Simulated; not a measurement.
# NaGeCl3 (model cell, started as cubic perovskite with Ge in the octahedra), mode at Γ of 38.6i cm⁻¹, pattern of space group no. 1: energy from the parent against largest atomic shift, fitted and tested on a withheld row

System: NaGeCl3 (model cell, started as cubic perovskite with Ge in the octahedra), mode at Γ of 38.6i cm⁻¹, pattern of space group no. 1, 1 Na, 1 Ge and 3 Cl in the cell. Cell as run: a = 5.493, b = 5.493, c = 5.165 Å, angles 90.3, 90.3, 76.4°, 5 atoms. From the study “What NaGeCl3 in Cm, a phase reached by a soft mode distorts into”.

Method: DFT PBEsol, scalar-relativistic, plane waves, PAW; PAW set soft_1. Settings shared by all rows: cutoff 420 eV. Each path keeps the symmetry of its pattern, so a lower phase may lie along a pattern not tried. The starting cell was built on a prototype and not taken from a measurement, so the phase need not exist.

The table, with one value held back:

| largest atomic shift (Å) | energy from the parent (meV/atom) |
| --- | --- |
| 0 | 0.000 |
| 0.04 | ? |
| 0.08 | -0.225 |
| 0.14 | -0.669 |
| 0.22 | -1.543 |
| 0.32 | -2.821 |
| 0.45 | -3.851 |
| 0.6 | -1.294 |

**Question.** Choose a law, fit it, and give the withheld energy from the parent (largest atomic shift = 0.04 Å).

**Law.** Measured from the parent, where it is zero, the energy is expanded in even powers of the amplitude, as for a mode whose two signs are alike. In symbols, E = c2 u² + c4 u⁴ + c6 u⁶, with energy from the parent in meV/atom.

**Fit.** Least squares on 6 rows gives c2 = -35.3847, c4 = 71.2869 and c6 = 47.2726.

| largest atomic shift (Å) | computed | fit | computed − fit |
| --- | --- | --- | --- |
| 0.08 | -0.225 | -0.2235 | -0.0015 |
| 0.14 | -0.669 | -0.6658 | -0.0032 |
| 0.22 | -1.543 | -1.5403 | -0.0027 |
| 0.32 | -2.821 | -2.8251 | 0.0041 |
| 0.45 | -3.851 | -3.8497 | -0.0013 |
| 0.6 | -1.294 | -1.2942 | 0.0002 |

The quadratic term is negative, so the parent is unstable along this mode; the fit's minimum lies at u = 0.454 Å, 3.85 meV/atom down.

**Prediction.** At largest atomic shift = 0.04 Å the law predicts -0.0564 meV/atom. The computed value is -0.057 meV/atom, within one unit of its last digit of the prediction. The row lies between zero, where the law vanishes, and the first fitted row, so this is an interpolation. The miss is of the size of the rounding of the printed values.

Wall times in the study that this comes from, which may hold more runs than are used here (PBEsol, NaGeCl3, cutoff 420 eV), all on 8 threads of Arm Neoverse V1, shared host:

| run | atoms | k-mesh | q-mesh | runs | wall time |
| --- | --- | --- | --- | --- | --- |
| SCF | 5 | 4×4×4 to 12×12×12 | – | 41 | 0.84 to 72 s each |
| cell relaxation | 5 | 4×4×4 to 12×12×12 | – | 12 | 1.9 s to 5.1 min each |
| DFPT phonons | 5 | 6×6×6 to 12×12×12 | various | 7 | 33 s to 5 min each |
| SCF | 10 | 10×10×10 | – | 24 | 5.9 to 23 s each |
| cell relaxation | 10 | 8×8×8 to 10×10×10 | – | 6 | 18 s to 5.9 min each |

[Hosts, paths, dates, database ids (printed as entryN), source tags and the programs' standing remarks are cut or masked in the printed files.]
